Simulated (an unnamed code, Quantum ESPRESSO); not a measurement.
## CsKICl (P4/mmm): zone-centre phonons

Which modes does CsKICl (P4/mmm) have at the zone centre?

Main program and level: Quantum ESPRESSO 7.5; DFT PBEsol, scalar-relativistic, plane waves, PseudoDojo stringent norm-conserving pseudopotentials.

### 1. Starting point

The structure is tetragonal, space group P4/mmm (No. 123). Conventional cell: a = 4.991 Å, b = 4.991 Å, c = 7.509 Å, α = 90.00°, β = 90.00°, γ = 90.00°. K has 4 I at 3.53 Å and 2 Cl at 3.75 Å nearest. Cs has 4 Cl at 3.53 Å and 2 I at 3.75 Å nearest. Nearest to I lie 4 K at 3.53 Å and 2 Cs at 3.75 Å. Nearest to Cl lie 4 Cs at 3.53 Å and 2 K at 3.75 Å. Farther neighbours and most contacts between anions are not listed.

Coordinates:

```cif
data_structure
_symmetry_space_group_name_H-M 'P 1'
_symmetry_Int_Tables_number 1
_cell_length_a 4.9911
_cell_length_b 4.9911
_cell_length_c 7.5094
_cell_angle_alpha 90.000
_cell_angle_beta 90.000
_cell_angle_gamma 90.000
_cell_volume 187.07
loop_
_atom_site_label
_atom_site_type_symbol
_atom_site_fract_x
_atom_site_fract_y
_atom_site_fract_z
_atom_site_occupancy
K1 K 0.00000 0.00000 0.00000 1
Cs2 Cs 0.50000 0.50000 0.50000 1
I3 I 0.50000 0.50000 0.00000 1
Cl4 Cl 0.00000 0.00000 0.50000 1
```

### 2. A probe with smearing

A cheap run with smearing and empty bands tells whether the crystal has a gap, which decides between fixed occupations and smearing later on.

The input, probe.in:

```
 &control
    calculation='scf',
    prefix='x',
    outdir='./tmp',
    pseudo_dir='./pseudo',
    tprnfor=.true.,
    tstress=.true.,
    verbosity='high',
 /
 &system
    ibrav=0,
    nat=4,
    ntyp=4,
    ecutwfc=68.0,
    occupations='smearing',
    smearing='gaussian',
    degauss=0.01,
 /
 &electrons
    conv_thr=1.0d-07,
    mixing_beta=0.7,
    electron_maxstep=100,
 /
ATOMIC_SPECIES
 K      39.0983  K.upf
 Cs    132.9055  Cs.upf
 I     126.9045  I.upf
 Cl     35.4500  Cl.upf
CELL_PARAMETERS angstrom
     4.991113000    0.000000000    0.000000000
     0.000000000    4.991113000    0.000000000
     0.000000000    0.000000000    7.509419000
ATOMIC_POSITIONS crystal
 K      0.000000000   0.000000000   0.000000000
 Cs     0.500000000   0.500000000   0.500000000
 I      0.500000000   0.500000000   0.000000000
 Cl     0.000000000   0.000000000   0.500000000
K_POINTS automatic
 4 4 4 0 0 0
```

Run with:

```bash
$ OMP_NUM_THREADS=1 mpirun -n 4 pw.x -nk 4 -in probe.in > probe.out
```

What it wrote:

```text
[banners, grids, parts of the stress and lines that vanish by symmetry left out]
Program PWSCF v.7.5
     Message from routine setup:
     using ibrav=0 with symmetry is DISCOURAGED, use correct ibrav instead
[...]
kinetic-energy cutoff     =      68.0000  Ry
     charge density cutoff     =     272.0000  Ry
     scf convergence threshold =      1.0E-07
[...]
Exchange-correlation= PBESOL
                           (   1   4  10   8   0   0   0)
[...]
16 Sym. Ops., with inversion, found
[...]
(     0          1          0      )
                  (     0          0          1      )
[...]
(  0.0000000  1.0000000  0.0000000 )
                  (  0.0000000  0.0000000  1.0000000 )
[...]
(     0         -1          0      )
                  (     0          0          1      )
[...]
( -1.0000000  0.0000000  0.0000000 )
                  (  0.0000000  0.0000000 -1.0000000 )
[...]
number of k points=    18  Gaussian smearing, width (Ry)=  0.0100
[...]
c_bands:  1 eigenvalues not converged
[...]
End of self-consistent calculation
[...]
the Fermi energy is     3.6306 ev
!    total energy              =    -387.99756466 Ry
[...]
convergence has been achieved in   7 iterations
[...]
atom    1 type  1   force =     0.00000000    0.00000000    0.00000000
     atom    2 type  2   force =     0.00000000    0.00000000    0.00000000
     atom    3 type  3   force =     0.00000000    0.00000000    0.00000000
     atom    4 type  4   force =     0.00000000    0.00000000    0.00000000
[...]
Total force =     0.000000     Total SCF correction =     0.000000
[...]
total   stress  (Ry/bohr**3)                   (kbar)     P=       -8.64
[...]
XML data file, charge density, pseudopotentials, collected wavefunctions

   JOB DONE.
```

Run time: 20 s. Hardware: 4 MPI ranks of Intel Xeon Platinum 8488C (Sapphire Rapids), shared host; 81 s of CPU time.

This step gave:

* volume per atom: 46.77 Å³
* pressure: -0.864 GPa
* gap on the k-mesh: 3.998 eV

A gap of 4.0 eV opens on this mesh, so the crystal is taken as an insulator; the start stands at -0.86 GPa.

### 3. Relaxation

The harmonic expansion starts where the forces on the atoms vanish, and stress shifts the frequencies, so cell and atoms are relaxed with tight thresholds.

relax.in, as its differences from probe.in of step 2:

```diff
@@ -1,3 +1,3 @@
  &control
-    calculation='scf',
+    calculation='vc-relax',
     prefix='x',
@@ -7,3 +7,5 @@
     tstress=.true.,
-    verbosity='high',
+    forc_conv_thr=2.0d-05,
+    etot_conv_thr=1.0d-07,
+    nstep=40,
  /
@@ -14,10 +16,14 @@
     ecutwfc=68.0,
-    occupations='smearing',
-    smearing='gaussian',
-    degauss=0.01,
+    occupations='fixed',
+    nbnd=23,
  /
  &electrons
-    conv_thr=1.0d-07,
+    conv_thr=1.0d-11,
     mixing_beta=0.7,
     electron_maxstep=100,
+ /
+ &ions
+ /
+ &cell
+    press_conv_thr=0.1,
  /
```

Run with:

```bash
$ OMP_NUM_THREADS=1 mpirun -n 4 pw.x -nk 4 -in relax.in > relax.out
```

What it wrote:

```text
[banners, grids, parts of the stress and lines that vanish by symmetry left out]
[banner, memory and clock lines left out]
Program PWSCF v.7.5

[...]
kinetic-energy cutoff     =      68.0000  Ry
     charge density cutoff     =     272.0000  Ry
     scf convergence threshold =      1.0E-11
[...]
energy convergence thresh.=      1.0E-07
     force convergence thresh. =      2.0E-05
     press convergence thresh. =      1.0E-01
     Exchange-correlation= PBESOL
                           (   1   4  10   8   0   0   0)
[...]
16 Sym. Ops., with inversion, found
[...]
number of k points=    18
[...]
End of self-consistent calculation
[...]
highest occupied, lowest unoccupied level (ev):     1.3225    5.3208
!    total energy              =    -387.99756467 Ry
[...]
convergence has been achieved in  11 iterations
[...]
atom    1 type  1   force =     0.00000000    0.00000000    0.00000000
     atom    2 type  2   force =     0.00000000    0.00000000    0.00000000
     atom    3 type  3   force =     0.00000000    0.00000000    0.00000000
     atom    4 type  4   force =     0.00000000    0.00000000    0.00000000
     Total force =     0.000000     Total SCF correction =     0.000000
[...]
total   stress  (Ry/bohr**3)                   (kbar)     P=       -8.61
[...]
number of bfgs steps    =   0
[...]
CELL_PARAMETERS (angstrom)
[...]
ATOMIC_POSITIONS (crystal)
K                0.0000000000        0.0000000000        0.0000000000
Cs               0.5000000000        0.5000000000        0.5000000000
I                0.5000000000        0.5000000000        0.0000000000
Cl               0.0000000000        0.0000000000        0.5000000000
[...]
New effective cutoffs (rho, wfc):  272.77   68.21
[...]
End of self-consistent calculation
[...]
highest occupied, lowest unoccupied level (ev):     1.3546    5.3589
!    total energy              =    -387.99788073 Ry
[...]
convergence has been achieved in   6 iterations
[...]
atom    1 type  1   force =     0.00000000    0.00000000    0.00000000
     atom    2 type  2   force =     0.00000000    0.00000000    0.00000000
     atom    3 type  3   force =     0.00000000    0.00000000    0.00000000
     atom    4 type  4   force =     0.00000000    0.00000000    0.00000000
     Total force =     0.000000     Total SCF correction =     0.000000
[...]
total   stress  (Ry/bohr**3)                   (kbar)     P=       -8.13
[...]
number of bfgs steps    =   1
[...]
WARNING: bfgs curvature condition failed, Theta= 0.850
[...]
CELL_PARAMETERS (angstrom)
[...]
ATOMIC_POSITIONS (crystal)
[...]
New effective cutoffs (rho, wfc):  274.02   68.52
[...]
End of self-consistent calculation
[...]
highest occupied, lowest unoccupied level (ev):     1.4033    5.4168
!    total energy              =    -387.99831950 Ry
[...]
convergence has been achieved in   9 iterations
[...]
atom    1 type  1   force =     0.00000000    0.00000000    0.00000000
     atom    2 type  2   force =     0.00000000    0.00000000    0.00000000
     atom    3 type  3   force =     0.00000000    0.00000000    0.00000000
     atom    4 type  4   force =     0.00000000    0.00000000    0.00000000
     Total force =     0.000000     Total SCF correction =     0.000000
[...]
number of bfgs steps    =   9
[...]
highest occupied, lowest unoccupied level (ev):     1.8803    5.9693
!    total energy              =    -388.00026631 Ry
[...]
convergence has been achieved in   6 iterations
[...]
Total force =     0.000000     Total SCF correction =     0.000000
[...]
total   stress  (Ry/bohr**3)                   (kbar)     P=       -0.11
[...]
number of bfgs steps    =  10
[...]
highest occupied, lowest unoccupied level (ev):     1.8874    5.9733
!    total energy              =    -388.00027085 Ry
[...]
convergence has been achieved in   7 iterations
[...]
Total force =     0.000000     Total SCF correction =     0.000000
[...]
total   stress  (Ry/bohr**3)                   (kbar)     P=       -0.09
[...]
number of bfgs steps    =  11
[...]
New effective cutoffs (rho, wfc):  286.65   71.66
[...]
highest occupied, lowest unoccupied level (ev):     1.8963    5.9794
!    total energy              =    -388.00027245 Ry
[...]
convergence has been achieved in   7 iterations
[...]
Total force =     0.000000     Total SCF correction =     0.000000
[...]
total   stress  (Ry/bohr**3)                   (kbar)     P=       -0.02
[...]
number of bfgs steps    =  12
[...]
CELL_PARAMETERS (angstrom)
[...]
ATOMIC_POSITIONS (crystal)
[...]
New effective cutoffs (rho, wfc):  286.66   71.67
[...]
End of self-consistent calculation
[...]
highest occupied, lowest unoccupied level (ev):     1.8971    5.9803
!    total energy              =    -388.00027247 Ry
[...]
convergence has been achieved in   5 iterations
[...]
atom    1 type  1   force =     0.00000000    0.00000000    0.00000000
     atom    2 type  2   force =     0.00000000    0.00000000    0.00000000
     atom    3 type  3   force =     0.00000000    0.00000000    0.00000000
     atom    4 type  4   force =     0.00000000    0.00000000    0.00000000
     Total force =     0.000000     Total SCF correction =     0.000000
[...]
total   stress  (Ry/bohr**3)                   (kbar)     P=       -0.01
[...]
bfgs converged in  14 scf cycles and  13 bfgs steps
[...]
End of BFGS Geometry Optimization
     Final enthalpy           =    -388.0002724691 Ry
     File ./tmp/x.bfgs deleted, as requested
[...]
CELL_PARAMETERS (angstrom)
[...]
ATOMIC_POSITIONS (crystal)
[...]
I                0.5000000000        0.5000000000        0.0000000000
Cl               0.0000000000        0.0000000000        0.5000000000
[...]
Final scf calculation at the relaxed structure.
[...]
kinetic-energy cutoff     =      68.0000  Ry
     charge density cutoff     =     272.0000  Ry
     scf convergence threshold =      1.0E-13
[...]
press convergence thresh. =      1.0E-01
     Exchange-correlation= PBESOL
                           (   1   4  10   8   0   0   0)
[...]
16 Sym. Ops., with inversion, found
[...]
number of k points=    18
[...]
c_bands:  1 eigenvalues not converged
     c_bands:  1 eigenvalues not converged
     c_bands:  1 eigenvalues not converged
     c_bands:  1 eigenvalues not converged
[...]
End of self-consistent calculation
[...]
highest occupied, lowest unoccupied level (ev):     1.8971    5.9803
!    total energy              =    -387.99993228 Ry
[...]
convergence has been achieved in  13 iterations
[...]
atom    1 type  1   force =     0.00000000    0.00000000    0.00000000
     atom    2 type  2   force =     0.00000000    0.00000000    0.00000000
     atom    3 type  3   force =     0.00000000    0.00000000    0.00000000
     atom    4 type  4   force =     0.00000000    0.00000000    0.00000000
     Total force =     0.000000     Total SCF correction =     0.000000
[...]
total   stress  (Ry/bohr**3)                   (kbar)     P=       -0.99
[...]
XML data file, charge density, pseudopotentials, collected wavefunctions
```

Elapsed: 4.5 min, on 4 MPI ranks; 18 min of CPU time.

The steps of the relaxation:

```tsv
step	energy less that of the first step (eV)	largest force (eV/Å)	pressure (GPa)	volume (Å³)
1	0.0000	0.0000	-0.86	187.07
2	-0.0043	0.0000	-0.81	186.25
3	-0.0103	0.0000	-0.74	185.02
4	-0.0181	0.0000	-0.63	183.18
5	-0.0274	0.0000	-0.45	180.44
6	-0.0354	0.0000	-0.17	176.35
7	-0.0365	0.0000	0.01	174.03
8	-0.0366	0.0000	0.00	174.10
9	-0.0366	0.0000	-0.01	174.17
10	-0.0367	0.0000	-0.01	174.18
11	-0.0368	0.0000	-0.01	174.16
12	-0.0368	0.0000	-0.01	174.08
13	-0.0368	0.0000	0.00	173.96
14	-0.0368	0.0000	0.00	173.95
15	-0.0322	0.0000	-0.10	173.95
```

```tsv
conventional cell, symmetrised	before	after	change
a (Å)	4.991	4.877	-2.3 %
b (Å)	4.991	4.877	-2.3 %
c (Å)	7.509	7.314	-2.6 %
volume (Å³/atom)	46.77	43.49	-7.0 %
```

The relaxed structure:

```xyz
4
Lattice="4.8769 0.0000 0.0000 0.0000 4.8769 0.0000 0.0000 0.0000 7.3136" Properties=species:S:1:pos:R:3 pbc="T T T"
K     0.0000    0.0000    0.0000
Cs    2.4384    2.4384    3.6568
I     2.4384    2.4384    0.0000
Cl    0.0000    0.0000    3.6568
```

The last row of the table of steps is pw.x's closing run on a basis chosen anew for the final cell, so its energy can jump.

This step gave:

- volume per atom: 43.49 Å³
- pressure: -0.09900 GPa
- gap on the k-mesh: 4.083 eV

The volume changes by -7.0 % from the cell with which this run began.

### 4. Self-consistent run for the response

The response is built on this ground state, so it is converged far tighter than an energy would need. With a gap, occupations are fixed, which also allows the response to an electric field.

The input, scf.in:

```
 &control
    calculation='scf',
    prefix='x',
    outdir='./tmp',
    pseudo_dir='./pseudo',
    tprnfor=.true.,
    tstress=.true.,
 /
 &system
    ibrav=0,
    nat=4,
    ntyp=4,
    ecutwfc=68.0,
    occupations='fixed',
    nbnd=23,
 /
 &electrons
    conv_thr=1.0d-12,
    mixing_beta=0.7,
    electron_maxstep=100,
 /
ATOMIC_SPECIES
 K      39.0983  K.upf
 Cs    132.9055  Cs.upf
 I     126.9045  I.upf
 Cl     35.4500  Cl.upf
CELL_PARAMETERS angstrom
     4.876871428    0.000000000    0.000000000
     0.000000000    4.876871428    0.000000000
     0.000000000    0.000000000    7.313640213
ATOMIC_POSITIONS crystal
 K      0.000000000   0.000000000   0.000000000
 Cs     0.500000000   0.500000000   0.500000000
 I      0.500000000   0.500000000   0.000000000
 Cl     0.000000000   0.000000000   0.500000000
K_POINTS automatic
 4 4 4 0 0 0
```

Run with:

```bash
$ OMP_NUM_THREADS=1 mpirun -n 4 pw.x -nk 4 -in scf.in > scf.out
```

What it wrote:

```text
[banners, grids, parts of the stress and lines that vanish by symmetry left out]
[banner, memory and clock lines left out]
Program PWSCF v.7.5

[...]
kinetic-energy cutoff     =      68.0000  Ry
     charge density cutoff     =     272.0000  Ry
     scf convergence threshold =      1.0E-12
[...]
Exchange-correlation= PBESOL
                           (   1   4  10   8   0   0   0)
[...]
16 Sym. Ops., with inversion, found
[...]
number of k points=    18
[...]
c_bands:  1 eigenvalues not converged
[...]
End of self-consistent calculation
[...]
highest occupied, lowest unoccupied level (ev):     1.8971    5.9803
!    total energy              =    -387.99993228 Ry
[...]
convergence has been achieved in  11 iterations
[...]
atom    1 type  1   force =     0.00000000    0.00000000    0.00000000
     atom    2 type  2   force =     0.00000000    0.00000000    0.00000000
     atom    3 type  3   force =     0.00000000    0.00000000    0.00000000
     atom    4 type  4   force =     0.00000000    0.00000000    0.00000000
     Total force =     0.000000     Total SCF correction =     0.000000
[...]
total   stress  (Ry/bohr**3)                   (kbar)     P=       -0.99
[...]
XML data file, charge density, pseudopotentials, collected wavefunctions
```

Run time: 27 s. Hardware: 4 MPI ranks.

The cell stands at -0.099 GPa, close enough for phonons.

(Continued in part 2 of 4.)

[Host names and launcher messages were left out of these logs when they were recorded.]

[Logs are printed without paths, hosts, clocks, repeated set-up lines and the standing remarks that a program may print on its own settings, such as how far it seeks lower states.]

[Hosts, paths, dates, database ids (printed as entryN), source tags and the programs' standing remarks are cut or masked in the printed files.]
